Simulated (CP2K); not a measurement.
# Core excitations of s-triazine, part 2 of 2

Where do the core excitations of s-triazine lie (N K edge), and which settings decide that?

CP2K 2026.2; core excitations of s-triazine by linear-response TDDFT with core-valence separation.

So far. Step 4 (GW2X correction, N K edge): Against PBEh(45%) in aug-cc-pVDZ, the leading line moves by +5.01 eV, to 399.94 eV. Step 5 (Another functional, N K edge): Against PBEh(45%) in aug-cc-pVDZ, the leading line moves by +4.87 eV, to 399.80 eV; the strength of N2's goes from 0.0500 to 0.0577. The next line of N2 over the strength cut lies 6.93 eV higher, against 5.74.

**6. Another basis, N K edge**

Level of this step: core excitations by linear-response TDDFT with core-valence separation, all-electron GAPW, PBEh(45%) (CP2K).

Changed: basis from aug-cc-pVDZ to 6-31G*.

run.inp reads:

```
&GLOBAL
  PROJECT mol
  RUN_TYPE ENERGY
  PRINT_LEVEL LOW
  PREFERRED_DIAG_LIBRARY SCALAPACK
&END GLOBAL
&FORCE_EVAL
  &DFT
    BASIS_SET_FILE_NAME EMSL_BASIS_SETS
    POTENTIAL_FILE_NAME POTENTIAL
    AUTO_BASIS RI_XAS MEDIUM
    CHARGE 0
    &MGRID
      CUTOFF 300
      REL_CUTOFF 50
      NGRIDS 5
    &END MGRID
    &QS
      METHOD GAPW
    &END QS
    &POISSON
      PERIODIC NONE
      PSOLVER WAVELET
    &END POISSON
    &SCF
      SCF_GUESS ATOMIC
      EPS_SCF 1.0E-07
      MAX_SCF 60
    &END SCF
    &XC
      &XC_FUNCTIONAL
        &HYB_GGA_XC_PBEH
          _BETA 0.45
        &END HYB_GGA_XC_PBEH
      &END XC_FUNCTIONAL
      &HF
        FRACTION 0.45
        &MEMORY
          MAX_MEMORY 6000
        &END MEMORY
      &END HF
    &END XC
    &XAS_TDP
      &DONOR_STATES
        DEFINE_EXCITED BY_INDEX
        ATOM_LIST 2
        STATE_TYPES 1s
        N_SEARCH 6
        LOCALIZE
      &END DONOR_STATES
      TAMM_DANCOFF T
      N_EXCITED 30
      GRID N 150 200
      &KERNEL
        RI_REGION 3
        &XC_FUNCTIONAL
          &HYB_GGA_XC_PBEH
            _BETA 0.45
          &END HYB_GGA_XC_PBEH
        &END XC_FUNCTIONAL
        &EXACT_EXCHANGE
          FRACTION 0.45
        &END EXACT_EXCHANGE
      &END KERNEL
    &END XAS_TDP
    &LOCALIZE
    &END LOCALIZE
  &END DFT
  &SUBSYS
    &CELL
      ABC 13 13 13
      PERIODIC NONE
    &END CELL
    &TOPOLOGY
      &CENTER_COORDINATES
      &END CENTER_COORDINATES
    &END TOPOLOGY
    &COORD
      C     1.188095   -0.523513    0.045548
      N     0.152520   -1.375189   -0.059952
      C    -1.043781   -0.765932   -0.106122
      N    -1.265325    0.558567   -0.052790
      C    -0.144006    1.289563    0.061035
      N     1.112475    0.816195    0.113830
      H     2.188187   -0.963656    0.078310
      H    -1.922211   -1.410485   -0.196337
      H    -0.265954    2.374450    0.116479
    &END COORD
    &KIND C
      BASIS_SET 6-31G*
      POTENTIAL ALL
    &END KIND
    &KIND N
      BASIS_SET 6-31G*
      POTENTIAL ALL
    &END KIND
    &KIND H
      BASIS_SET 6-31G*
      POTENTIAL ALL
    &END KIND
  &END SUBSYS
&END FORCE_EVAL
```

On the command line:

```bash
$ OMP_NUM_THREADS=4 cp2k.psmp -i run.inp -o run.out
```

Numbers of over 12 decimals in the logs are rounded to 6 here.

The log of the run:

```text
 [... SCF ...]
 Total energy:                                              -280.050017
 [...]
  # Start of calculations for donor state of type 1s for atom   2 of kind N
    The following localized MO(s) have been associated with the donor state(s)
    based on the overlap with the components of a minimal STO basis:
                                             Spin   MO index     overlap(sum)
                                                1          1          0.99766
    The next best overlap for spin 1 is 0.00000 for MO with index    1
    Mulliken population analysis retricted to the associated MO(s) yields:
                                                  Spin  MO index     charge
                                                     1         1      0.998
    Calculations done:
    First singlet XAS excitation energy (eV):                394.912456
  !===========================================================================!
  !     End of TDDFPT driven X-rays absorption spectroscopy calculations      !
  !===========================================================================!
 ENERGY| Total FORCE_EVAL ( QS ) energy [hartree]           -280.050017
```

It took 27 s on 4 threads of Arm Neoverse V2, shared host; peak memory 1.4 GiB; 54 s of CPU time.

Against PBEh(45%) in aug-cc-pVDZ, the leading line moves by -0.02 eV, to 394.91 eV. The next line of N2 over the strength cut lies 6.79 eV higher, against 5.74.

| atom | energy (eV) | states | strength, one atom |
| --- | --- | --- | --- |
| N2 (bonded to 2 C), 3 alike | 394.91 | 1 | 0.0497 |
|  | 401.70 | 1 | 0.0097 |
|  | 402.49 | 1 | 0.0022 |
|  | 403.14 | 1 | 0.0195 |

**7. Scalar relativity, N K edge**

Changed: relativity from none to ZORA.

run.inp reads:

```
&GLOBAL
  PROJECT mol
  RUN_TYPE ENERGY
  PRINT_LEVEL LOW
  PREFERRED_DIAG_LIBRARY SCALAPACK
&END GLOBAL
&FORCE_EVAL
  &DFT
    BASIS_SET_FILE_NAME EMSL_BASIS_SETS
    POTENTIAL_FILE_NAME POTENTIAL
    AUTO_BASIS RI_XAS MEDIUM
    CHARGE 0
    &MGRID
      CUTOFF 300
      REL_CUTOFF 50
      NGRIDS 5
    &END MGRID
    &QS
      METHOD GAPW
    &END QS
    &POISSON
      PERIODIC NONE
      PSOLVER WAVELET
    &END POISSON
    &SCF
      SCF_GUESS ATOMIC
      EPS_SCF 1.0E-07
      MAX_SCF 60
    &END SCF
    &RELATIVISTIC
      METHOD ZORA
      ZORA_TYPE MP
      TRANSFORMATION ATOM
    &END RELATIVISTIC
    &XC
      &XC_FUNCTIONAL
        &HYB_GGA_XC_PBEH
          _BETA 0.45
        &END HYB_GGA_XC_PBEH
      &END XC_FUNCTIONAL
      &HF
        FRACTION 0.45
        &MEMORY
          MAX_MEMORY 6000
        &END MEMORY
      &END HF
    &END XC
    &XAS_TDP
      &DONOR_STATES
        DEFINE_EXCITED BY_INDEX
        ATOM_LIST 2
        STATE_TYPES 1s
        N_SEARCH 6
        LOCALIZE
      &END DONOR_STATES
      TAMM_DANCOFF T
      N_EXCITED 30
      GRID N 150 200
      &KERNEL
        RI_REGION 3
        &XC_FUNCTIONAL
          &HYB_GGA_XC_PBEH
            _BETA 0.45
          &END HYB_GGA_XC_PBEH
        &END XC_FUNCTIONAL
        &EXACT_EXCHANGE
          FRACTION 0.45
        &END EXACT_EXCHANGE
      &END KERNEL
    &END XAS_TDP
    &LOCALIZE
    &END LOCALIZE
  &END DFT
  &SUBSYS
    &CELL
      ABC 13 13 13
      PERIODIC NONE
    &END CELL
    &TOPOLOGY
      &CENTER_COORDINATES
      &END CENTER_COORDINATES
    &END TOPOLOGY
    &COORD
      C     1.188095   -0.523513    0.045548
      N     0.152520   -1.375189   -0.059952
      C    -1.043781   -0.765932   -0.106122
      N    -1.265325    0.558567   -0.052790
      C    -0.144006    1.289563    0.061035
      N     1.112475    0.816195    0.113830
      H     2.188187   -0.963656    0.078310
      H    -1.922211   -1.410485   -0.196337
      H    -0.265954    2.374450    0.116479
    &END COORD
    &KIND C
      BASIS_SET aug-cc-pVDZ
      POTENTIAL ALL
    &END KIND
    &KIND N
      BASIS_SET aug-cc-pVDZ
      POTENTIAL ALL
    &END KIND
    &KIND H
      BASIS_SET aug-cc-pVDZ
      POTENTIAL ALL
    &END KIND
  &END SUBSYS
&END FORCE_EVAL
```

The log of the run:

```text
 [... SCF ...]
 Total energy:                                              -280.276421
 [...]
  # Start of calculations for donor state of type 1s for atom   2 of kind N
    The following localized MO(s) have been associated with the donor state(s)
    based on the overlap with the components of a minimal STO basis:
                                             Spin   MO index     overlap(sum)
                                                1          1          0.98871
    The next best overlap for spin 1 is 0.00000 for MO with index    1
    Mulliken population analysis retricted to the associated MO(s) yields:
                                                  Spin  MO index     charge
                                                     1         1      0.988
    Calculations done:
    First singlet XAS excitation energy (eV):                395.484367
  !===========================================================================!
  !     End of TDDFPT driven X-rays absorption spectroscopy calculations      !
  !===========================================================================!
 ENERGY| Total FORCE_EVAL ( QS ) energy [hartree]           -280.276421
```

Run time: 34 s. Hardware: 4 threads; peak memory 1.9 GiB.

Against PBEh(45%) in aug-cc-pVDZ, the leading line moves by +0.55 eV, to 395.48 eV.

**8. Another input, N K edge**

In this try the input is made faulty on purpose, to show what that does.

run.inp reads:

```
&GLOBAL
  PROJECT mol
  RUN_TYPE ENERGY
  PRINT_LEVEL LOW
  PREFERRED_DIAG_LIBRARY SCALAPACK
&END GLOBAL
&FORCE_EVAL
  &DFT
    BASIS_SET_FILE_NAME EMSL_BASIS_SETS
    POTENTIAL_FILE_NAME POTENTIAL
    AUTO_BASIS RI_XAS MEDIUM
    CHARGE 0
    &MGRID
      CUTOFF 300
      REL_CUTOFF 50
      NGRIDS 5
    &END MGRID
    &QS
      METHOD GAPW
    &END QS
    &POISSON
      PERIODIC NONE
      PSOLVER WAVELET
    &END POISSON
    &SCF
      SCF_GUESS RESTART
      EPS_SCF 1.0E-07
      MAX_SCF 60
    &END SCF
    &XC
      &XC_FUNCTIONAL
        &HYB_GGA_XC_PBEH
          _BETA 0.45
        &END HYB_GGA_XC_PBEH
      &END XC_FUNCTIONAL
      &HF
        FRACTION 0.45
        &MEMORY
          MAX_MEMORY 6000
        &END MEMORY
      &END HF
    &END XC
    &XAS_TDP
      &DONOR_STATES
        DEFINE_EXCITED BY_INDEX
        ATOM_LIST 2
        STATE_TYPES 1s
        N_SEARCH 6
        LOCALIZE
      &END DONOR_STATES
      TAMM_DANCOFF T
      N_EXCITED 2
      GRID N 150 200
      &KERNEL
        RI_REGION 3
        &XC_FUNCTIONAL
          &HYB_GGA_XC_PBEH
            _BETA 0.45
          &END HYB_GGA_XC_PBEH
        &END XC_FUNCTIONAL
        &EXACT_EXCHANGE
          FRACTION 0.45
        &END EXACT_EXCHANGE
      &END KERNEL
    &END XAS_TDP
    &LOCALIZE
    &END LOCALIZE
  &END DFT
  &SUBSYS
    &CELL
      ABC 13 13 13
      PERIODIC NONE
    &END CELL
    &TOPOLOGY
      &CENTER_COORDINATES
      &END CENTER_COORDINATES
    &END TOPOLOGY
    &COORD
      C     1.188095   -0.523513    0.045548
      N     0.152520   -1.375189   -0.059952
      C    -1.043781   -0.765932   -0.106122
      N    -1.265325    0.558567   -0.052790
      C    -0.144006    1.289563    0.061035
      N     1.112475    0.816195    0.113830
      H     2.188187   -0.963656    0.078310
      H    -1.922211   -1.410485   -0.196337
      H    -0.265954    2.374450    0.116479
    &END COORD
    &KIND C
      BASIS_SET aug-cc-pVDZ
      POTENTIAL ALL
    &END KIND
    &KIND N
      BASIS_SET aug-cc-pVDZ
      POTENTIAL ALL
    &END KIND
    &KIND H
      BASIS_SET aug-cc-pVDZ
      POTENTIAL ALL
    &END KIND
  &END SUBSYS
&END FORCE_EVAL
```

The log of the run:

```text
 [... SCF ...]
 Total energy:                                              -280.093173
 [...]
  # Start of calculations for donor state of type 1s for atom   2 of kind N
    The following localized MO(s) have been associated with the donor state(s)
    based on the overlap with the components of a minimal STO basis:
                                             Spin   MO index     overlap(sum)
                                                1          1          0.99284
    The next best overlap for spin 1 is 0.00000 for MO with index    1
    Mulliken population analysis retricted to the associated MO(s) yields:
                                                  Spin  MO index     charge
                                                     1         1      0.993
    Calculations done:
    First singlet XAS excitation energy (eV):                394.934053
  !===========================================================================!
  !     End of TDDFPT driven X-rays absorption spectroscopy calculations      !
  !===========================================================================!
 ENERGY| Total FORCE_EVAL ( QS ) energy [hartree]           -280.093173
```

Wall time 12 s (4 threads); peak memory 1.8 GiB.

The input has a fault: far too few excited states. Against PBEh(45%) in aug-cc-pVDZ, the leading lines stay where they were.

| atom | energy (eV) | states | strength, one atom |
| --- | --- | --- | --- |
| N2 (bonded to 2 C), 3 alike | 394.93 | 1 | 0.0500 |

**9. The N K edge level by level**

| level | exact exchange (%) | N2 (eV) |
| --- | --- | --- |
| PBEh(45%) | 45 | 394.93 |
| PBEh(60%) | 60 | 399.80 |
| PBEh(45%) + GW2X | 45 | 399.94 |

Leading lines.

**10. What came out**

```yaml
n_1s_ionisation_energy_pbeh_45_gw2x: N2 406.38 eV
n_k_edge_leading_lines_pbeh_45_gw2x: N2 399.94 eV
```

ZORA raises the N K line by 0.55 eV in this basis. At the N K edge the leading line of N2 moves from 394.9 eV (PBEh(45%)) to 399.8 eV (PBEh(60%)); with GW2X it lies at 399.9 eV (PBEh(45%)). Lines are vertical, at one geometry, with no vibrational structure. GW2X ionisation energies and lines can be off by 1 to 2 eV either way, and a good line position may hide errors that cancel. These values hold no scalar relativity, about 0.2 eV for N 1s. Rydberg lines, and the discretised continuum above threshold, depend on the basis and the box.

[Banner, clock and machine lines of the logs are left out without a mark of their own.]

[Logs are printed without paths, hosts, clocks, repeated set-up lines and the standing remarks that a program may print on its own settings, such as how far it seeks lower states.]

[Hosts, paths, dates, database ids (printed as entryN), source tags and the programs' standing remarks are cut or masked in the printed files.]
